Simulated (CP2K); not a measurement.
## Near-edge X-ray absorption of methylthioethylene by TDDFT

Wanted: line positions and strengths at the C K edge of methylthioethylene.

Calculated with CP2K 2026.2; linear-response TDDFT with core-valence separation, all-electron GAPW.

Report form: the programs' logs are mostly left out.

### Step 1. Starting point

Bond lengths: C1–C2 1.337 Å, C2–S3 1.728 Å, S3–C4 1.807 Å, C1–H5 1.086 Å, C1–H6 1.085 Å, C2–H7 1.086 Å, C4–H8 1.094 Å, C4–H9 1.093 Å, C4–H10 1.094 Å. Angles: C1–C2–S3 121.1°, C1–C2–H7 119.6°, S3–C2–H7 119.3°, C2–C1–H5 122.0°, C2–C1–H6 120.6°, H5–C1–H6 117.4°, C2–S3–C4 100.5°, S3–C4–H8 110.5°, S3–C4–H9 109.3°, S3–C4–H10 110.5°, H8–C4–H9 108.6°, H8–C4–H10 109.3°, H9–C4–H10 108.6°.

### Step 2. Geometry

The start structure is a rough guess, built from the bonding pattern.

File run.inp:

```
&GLOBAL
  PROJECT mol
  RUN_TYPE GEO_OPT
  PRINT_LEVEL LOW
  PREFERRED_DIAG_LIBRARY SCALAPACK
&END GLOBAL
&MOTION
  &GEO_OPT
    OPTIMIZER BFGS
    MAX_ITER 60
    MAX_FORCE 6.0E-4
    MAX_DR 6.0E-3
    RMS_DR 3.0E-3
  &END GEO_OPT
&END MOTION
&FORCE_EVAL
  &DFT
    BASIS_SET_FILE_NAME BASIS_MOLOPT_UZH
    POTENTIAL_FILE_NAME POTENTIAL_UZH
    CHARGE 0
    &MGRID
      CUTOFF 320
      REL_CUTOFF 40
    &END MGRID
    &SCF
      EPS_SCF 1.0E-6
      MAX_SCF 60
    &END SCF
    &XC
      &XC_FUNCTIONAL PBE
      &END XC_FUNCTIONAL
    &END XC
  &END DFT
  &SUBSYS
    &CELL
      ABC 13 13 13
      PERIODIC XYZ
    &END CELL
    &TOPOLOGY
      &CENTER_COORDINATES
      &END CENTER_COORDINATES
    &END TOPOLOGY
    &COORD
      C     2.066300   -0.310100   -0.439000
      C     0.769100   -0.332100   -0.117600
      S    -0.192100    1.102700   -0.186100
      C    -1.792800    0.451000    0.342500
      H     2.566500    0.600900   -0.753600
      H     2.662100   -1.215500   -0.393200
      H     0.308800   -1.266200    0.192100
      H    -2.137400   -0.324900   -0.346900
      H    -2.527700    1.260400    0.350900
      H    -1.722900    0.033800    1.351000
    &END COORD
    &KIND C
      BASIS_SET TZV2P-MOLOPT-PBE-GTH-q4
      POTENTIAL GTH-PBE-q4
    &END KIND
    &KIND S
      BASIS_SET TZV2P-MOLOPT-PBE-GTH-q6
      POTENTIAL GTH-PBE-q6
    &END KIND
    &KIND H
      BASIS_SET TZV2P-MOLOPT-PBE-GTH-q1
      POTENTIAL GTH-PBE-q1
    &END KIND
  &END SUBSYS
&END FORCE_EVAL
```

On the command line:

```bash
> OMP_NUM_THREADS=2 cp2k.psmp -i run.inp -o run.out
```

Elapsed: 2.9 min, on 2 threads of Arm Neoverse V2, shared host; peak memory 1.2 GiB; 4.8 min of CPU time.

The optimisation converged. Bond lengths (Å): C1–C2 1.342, C2–S3 1.752, S3–C4 1.813, C–H 1.089 to 1.097.

### Step 3. C K edge, PBEh(45%), aug-cc-pVDZ

One atom of each bonding pattern is excited: C1 (bonded to C and 2 H), C2 (bonded to C, S and H) and C4 (bonded to S and 3 H).

File run.inp:

```
&GLOBAL
  PROJECT mol
  RUN_TYPE ENERGY
  PRINT_LEVEL LOW
  PREFERRED_DIAG_LIBRARY SCALAPACK
&END GLOBAL
&FORCE_EVAL
  &DFT
    BASIS_SET_FILE_NAME EMSL_BASIS_SETS
    POTENTIAL_FILE_NAME POTENTIAL
    AUTO_BASIS RI_XAS MEDIUM
    CHARGE 0
    &MGRID
      CUTOFF 300
      REL_CUTOFF 50
      NGRIDS 5
    &END MGRID
    &QS
      METHOD GAPW
    &END QS
    &POISSON
      PERIODIC NONE
      PSOLVER WAVELET
    &END POISSON
    &SCF
      SCF_GUESS ATOMIC
      EPS_SCF 1.0E-07
      MAX_SCF 60
    &END SCF
    &XC
      &XC_FUNCTIONAL
        &HYB_GGA_XC_PBEH
          _BETA 0.45
        &END HYB_GGA_XC_PBEH
      &END XC_FUNCTIONAL
      &HF
        FRACTION 0.45
        &MEMORY
          MAX_MEMORY 4800
        &END MEMORY
      &END HF
    &END XC
    &XAS_TDP
      &DONOR_STATES
        DEFINE_EXCITED BY_INDEX
        ATOM_LIST 1 2 4
        STATE_TYPES 1s 1s 1s
        N_SEARCH 8
        LOCALIZE
      &END DONOR_STATES
      TAMM_DANCOFF T
      N_EXCITED 30
      GRID C 150 200
      &KERNEL
        RI_REGION 3
        &XC_FUNCTIONAL
          &HYB_GGA_XC_PBEH
            _BETA 0.45
          &END HYB_GGA_XC_PBEH
        &END XC_FUNCTIONAL
        &EXACT_EXCHANGE
          FRACTION 0.45
        &END EXACT_EXCHANGE
      &END KERNEL
    &END XAS_TDP
    &LOCALIZE
    &END LOCALIZE
  &END DFT
  &SUBSYS
    &CELL
      ABC 14 14 14
      PERIODIC NONE
    &END CELL
    &TOPOLOGY
      &CENTER_COORDINATES
      &END CENTER_COORDINATES
    &END TOPOLOGY
    &COORD
      C     2.096385   -0.314486   -0.444695
      C     0.790326   -0.292249   -0.135642
      S    -0.228166    1.131901   -0.186944
      C    -1.808511    0.427668    0.353966
      H     2.639484    0.575999   -0.761221
      H     2.653499   -1.248240   -0.385980
      H     0.278572   -1.205486    0.177679
      H    -2.156192   -0.345641   -0.342621
      H    -2.531279    1.251990    0.356176
      H    -1.734117    0.018545    1.369282
    &END COORD
    &KIND C
      BASIS_SET aug-cc-pVDZ
      POTENTIAL ALL
    &END KIND
    &KIND S
      BASIS_SET aug-cc-pVDZ
      POTENTIAL ALL
    &END KIND
    &KIND H
      BASIS_SET aug-cc-pVDZ
      POTENTIAL ALL
    &END KIND
  &END SUBSYS
&END FORCE_EVAL
```

Wall time 66 s (2 threads); peak memory 1.9 GiB.

150 basis functions. The leading line of an atom is its first one with 35 % of the strongest within 2.5 eV of its lowest line over the strength cut. The first lines with a strength over 0.0015, states within 0.01 eV together:

| atom | energy (eV) | states | strength, one atom |
| --- | --- | --- | --- |
| C1 (bonded to C and 2 H) | 281.04 | 1 | 0.0473 |
|  | 283.94 | 1 | 0.0052 |
|  | 284.36 | 1 | 0.0146 |
|  | 284.89 | 1 | 0.0022 |
|  | 285.06 | 1 | 0.0024 |
|  | 285.39 | 1 | 0.0036 |
|  | 285.55 | 1 | 0.0016 |
| C2 (bonded to C, S and H) | 281.82 | 1 | 0.0542 |
|  | 284.69 | 1 | 0.0368 |
|  | 284.85 | 1 | 0.0082 |
|  | 285.63 | 1 | 0.0058 |
|  | 286.31 | 1 | 0.0015 |
|  | 287.08 | 1 | 0.0024 |
|  | 287.50 | 1 | 0.0018 |
| C4 (bonded to S and 3 H) | 283.83 | 1 | 0.0394 |
|  | 284.57 | 1 | 0.0079 |
|  | 285.03 | 1 | 0.0142 |
|  | 285.26 | 1 | 0.0230 |
|  | 285.72 | 1 | 0.0085 |
|  | 286.14 | 1 | 0.0018 |
|  | 286.38 | 1 | 0.0062 |

On this uncorrected scale the thresholds (GW2X ionisation energy less its shift, from the run below) lie at C1 285.8, C2 286.9 and C4 286.8 eV; lines above them are discretised continuum.

Broadened with Gaussians of full width 0.5 eV, alike atoms added (oscillator strength per eV; rows of zeros left out):

| E (eV) | sum | C1 | C2 | C4 |
| --- | --- | --- | --- | --- |
| 280.50 | 0.004 | 0.004 | 0.000 | 0.000 |
| 280.75 | 0.036 | 0.036 | 0.000 | 0.000 |
| 281.00 | 0.087 | 0.087 | 0.000 | 0.000 |
| 281.25 | 0.056 | 0.054 | 0.003 | 0.000 |
| 281.50 | 0.041 | 0.008 | 0.032 | 0.000 |
| 281.75 | 0.096 | 0.000 | 0.096 | 0.000 |
| 282.00 | 0.072 | 0.000 | 0.072 | 0.000 |
| 282.25 | 0.014 | 0.000 | 0.014 | 0.000 |
| 282.50 | 0.001 | 0.000 | 0.001 | 0.000 |
| 283.25 | 0.002 | 0.000 | 0.000 | 0.002 |
| 283.50 | 0.023 | 0.001 | 0.000 | 0.022 |
| 283.75 | 0.076 | 0.007 | 0.000 | 0.069 |
| 284.00 | 0.070 | 0.016 | 0.000 | 0.054 |
| 284.25 | 0.051 | 0.027 | 0.008 | 0.016 |
| 284.50 | 0.089 | 0.024 | 0.050 | 0.016 |
| 284.75 | 0.114 | 0.010 | 0.080 | 0.024 |
| 285.00 | 0.095 | 0.010 | 0.037 | 0.049 |
| 285.25 | 0.078 | 0.011 | 0.007 | 0.060 |
| 285.50 | 0.053 | 0.010 | 0.009 | 0.034 |
| 285.75 | 0.038 | 0.008 | 0.011 | 0.020 |
| 286.00 | 0.030 | 0.012 | 0.006 | 0.012 |
| 286.25 | 0.031 | 0.013 | 0.004 | 0.014 |
| 286.50 | 0.023 | 0.007 | 0.003 | 0.013 |
| 286.75 | 0.023 | 0.012 | 0.003 | 0.008 |
| 287.00 | 0.035 | 0.023 | 0.006 | 0.007 |
| 287.25 | 0.033 | 0.017 | 0.007 | 0.010 |
| 287.50 | 0.053 | 0.014 | 0.011 | 0.028 |
| 287.75 | 0.091 | 0.019 | 0.019 | 0.054 |
| 288.00 | 0.078 | 0.014 | 0.019 | 0.044 |
| 288.25 | 0.033 | 0.006 | 0.012 | 0.016 |
| 288.50 | 0.019 | 0.003 | 0.007 | 0.009 |
| 288.75 | 0.019 | 0.004 | 0.007 | 0.007 |
| 289.00 | 0.022 | 0.012 | 0.004 | 0.006 |
| 289.25 | 0.026 | 0.019 | 0.003 | 0.004 |
| 289.50 | 0.015 | 0.008 | 0.004 | 0.003 |
| 289.75 | 0.011 | 0.002 | 0.006 | 0.003 |
| 290.00 | 0.010 | 0.003 | 0.005 | 0.003 |
| 290.25 | 0.012 | 0.003 | 0.006 | 0.003 |
| 290.50 | 0.016 | 0.002 | 0.013 | 0.002 |
| 290.75 | 0.010 | 0.001 | 0.008 | 0.001 |
| 291.00 | 0.007 | 0.001 | 0.002 | 0.004 |

### Step 4. GW2X correction, C K edge

Changed: GW2X switched on. The orbitals of the earlier run with this functional and basis are copied in, so most of the SCF is skipped.

Changes to run.inp since step 3:

```diff
@@ -25,3 +25,3 @@
     &SCF
-      SCF_GUESS ATOMIC
+      SCF_GUESS RESTART
       EPS_SCF 1.0E-07
@@ -64,2 +64,4 @@
       &END KERNEL
+      &GW2X
+      &END GW2X
     &END XAS_TDP
```

Run time: 25 s. Hardware: 2 threads; peak memory 1.8 GiB; 42 s of CPU time.

The closing ENERGY line (-514.601 Ha) differs from the SCF total energy (-515.864 Ha); it is printed after the GW2X step and isn't used here.

Against PBEh(45%) in aug-cc-pVDZ, the leading lines move by +5.90 eV (C1, to 286.94), +5.54 eV (C2, to 287.36) and +6.00 eV (C4, to 289.83).

| atom | GW2X shift (eV) | core ionisation energy (eV) | leading line (eV) | term value (eV) |
| --- | --- | --- | --- | --- |
| C1 | 5.91 | 291.72 | 286.94 | 4.78 |
| C2 | 5.54 | 292.41 | 287.36 | 5.05 |
| C4 | 6.00 | 292.78 | 289.83 | 2.95 |

### Step 5. Another basis, C K edge

Changed: basis from aug-cc-pVDZ to 6-311G**.

Changes to run.inp since step 3:

```diff
@@ -90,3 +90,3 @@
     &KIND C
-      BASIS_SET aug-cc-pVDZ
+      BASIS_SET 6-311G**
       POTENTIAL ALL
@@ -94,3 +94,3 @@
     &KIND S
-      BASIS_SET aug-cc-pVDZ
+      BASIS_SET 6-311G**
       POTENTIAL ALL
@@ -98,3 +98,3 @@
     &KIND H
-      BASIS_SET aug-cc-pVDZ
+      BASIS_SET 6-311G**
       POTENTIAL ALL
```

Wall time 49 s (2 threads); peak memory 1.6 GiB; 75 s of CPU time.

Against PBEh(45%) in aug-cc-pVDZ, the leading lines move by -0.33 eV (C1, to 280.71), -0.24 eV (C2, to 281.58) and -0.24 eV (C4, to 283.59); the strength of C1's goes from 0.0473 to 0.0492. The next line of C1 over the strength cut lies 3.48 eV higher, against 2.90.

| atom | energy (eV) | states | strength, one atom |
| --- | --- | --- | --- |
| C1 (bonded to C and 2 H) | 280.71 | 1 | 0.0492 |
|  | 284.19 | 1 | 0.0067 |
|  | 284.50 | 1 | 0.0257 |
|  | 285.60 | 1 | 0.0058 |
| C2 (bonded to C, S and H) | 281.58 | 1 | 0.0564 |
|  | 284.48 | 1 | 0.0359 |
|  | 284.94 | 1 | 0.0204 |
|  | 286.15 | 1 | 0.0049 |
| C4 (bonded to S and 3 H) | 283.59 | 1 | 0.0446 |
|  | 284.94 | 1 | 0.0093 |
|  | 285.06 | 1 | 0.0173 |
|  | 285.48 | 1 | 0.0390 |

### Step 6. The C K edge level by level

| level | exact exchange (%) | C1 (eV) | C2 (eV) | C4 (eV) |
| --- | --- | --- | --- | --- |
| PBEh(45%) | 45 | 281.04 | 281.82 | 283.83 |
| PBEh(45%) + GW2X | 45 | 286.94 | 287.36 | 289.83 |

Leading lines.

### Step 7. What came out

* C 1s ionisation energy, PBEh(45%) + GW2X: C1 291.72, C2 292.41 and C4 292.78 eV
* C K edge, leading lines, PBEh(45%) + GW2X: C1 286.94 eV, C2 287.36 eV and C4 289.83 eV

What this shows: At PBEh(45%) + GW2X the leading lines run from C1 (bonded to C and 2 H) to C4 (bonded to S and 3 H) over 2.89 eV. Lines are vertical, at one geometry, with no vibrational structure. GW2X ionisation energies and lines can be off by 1 to 2 eV either way, and a good line position may hide errors that cancel. These values hold no scalar relativity, about 0.1 eV for C 1s. Rydberg lines, and the discretised continuum above threshold, depend on the basis and the box.

[Logs are printed without paths, hosts, clocks, repeated set-up lines and the standing remarks that a program may print on its own settings, such as how far it seeks lower states.]

[Hosts, paths, dates, database ids (printed as entryN), source tags and the programs' standing remarks are cut or masked in the printed files.]
